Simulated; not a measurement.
```
Effective band structure of TaW2S6 (Ta on 33 % of the W sites, one arrangement)
1.0
     3.22536   -5.58649    0.00000
     4.83804   -0.93108   -6.22524
     3.22536    3.72432    6.22524
W Ta S
4 2 12
Direct
  0.49964 0.99925 0.99699
  0.99964 0.99925 0.99699
  0.83166 0.67151 0.66966
  0.33166 0.67151 0.66966
  0.66669 0.33156 0.32979
  0.16669 0.33156 0.32979
  0.17960 0.02963 0.77759
  0.67960 0.02963 0.77759
  0.34617 0.35966 0.10409
  0.84617 0.35966 0.10409
  0.51243 0.69927 0.44830
  0.01243 0.69927 0.44830
  0.37381 0.75232 0.99981
  0.87381 0.75232 0.99981
  0.54334 0.07787 0.32921
  0.04334 0.07787 0.32921
  0.70621 0.42243 0.66976
  0.20621 0.42243 0.66976
# method: DFT, PBE, plane-wave PAW, default files, scalar-relativistic
# program: unnamed code
# settings of one run: cutoff 420 eV, 6×4×4 k-mesh, Fermi-Dirac occupations, smearing width 0.05 eV, photon energies (21.2, 40.8, 60, 1486.7, 9251.7) eV, gaussian fwhm 0.6 eV, lorentzian fwhm at zero 0.2 eV, lorentzian slope 0.03 eV per eV, sample temperature 300 K, light linear, analyser angle 10 deg from the beam (unpolarised) or the polarisation (linear), emission gaussian fwhm 0.5 eV, DOS method Gaussian, spectral half width 0.1 eV, supercell matrix ([0, -2, 2], [1, -2, 0], [2, 0, -1]), paw
# cost: 3 runs, 5.4 min in all on 4 threads of Arm Neoverse V2, shared host (the runs of this entry)
# notes: The structure was built from a prototype and need not be the compound’s stable phase. The program’s warnings: gradients without spin orbit. The S 3p share drops to 7 % at 40.8 eV: its radial node makes the dipole matrix element pass through a Cooper minimum near there. The run has no spin polarisation and ends without a clear gap; magnetic or distorted states weren’t searched for. Spin–orbit coupling is left out, which matters for the heavy atoms here.
# least gap of the main run, on its meshes and path: under 0.05 eV or none
# weight of the stored levels near the edges (6 eV each way at most) held by levels of under half a state: 23 %, in 15.4 levels a point
# strongest listed peak within 13 eV of the zero, at 1486.7 eV: 12.6 eV binding, mostly S 3s
# strongest listed peak within 13 eV of the zero, at 21.2 eV: 2.0 eV binding, mostly S 3p
# Ta 5d centre of the filled part: -3.83 eV (3.9 states an atom)
```

[Logs are printed without paths, hosts, clocks, repeated set-up lines and the standing remarks that a program may print on its own settings, such as how far it seeks lower states.]

[Hosts, paths, dates, database ids (printed as entryN), source tags and the programs' standing remarks are cut or masked in the printed files.]

[Maps of the electrostatic potential energy from the program leave out the sawtooth potential of an applied field or a dipole correction, so their vacuum need not be flat; work functions include it.]
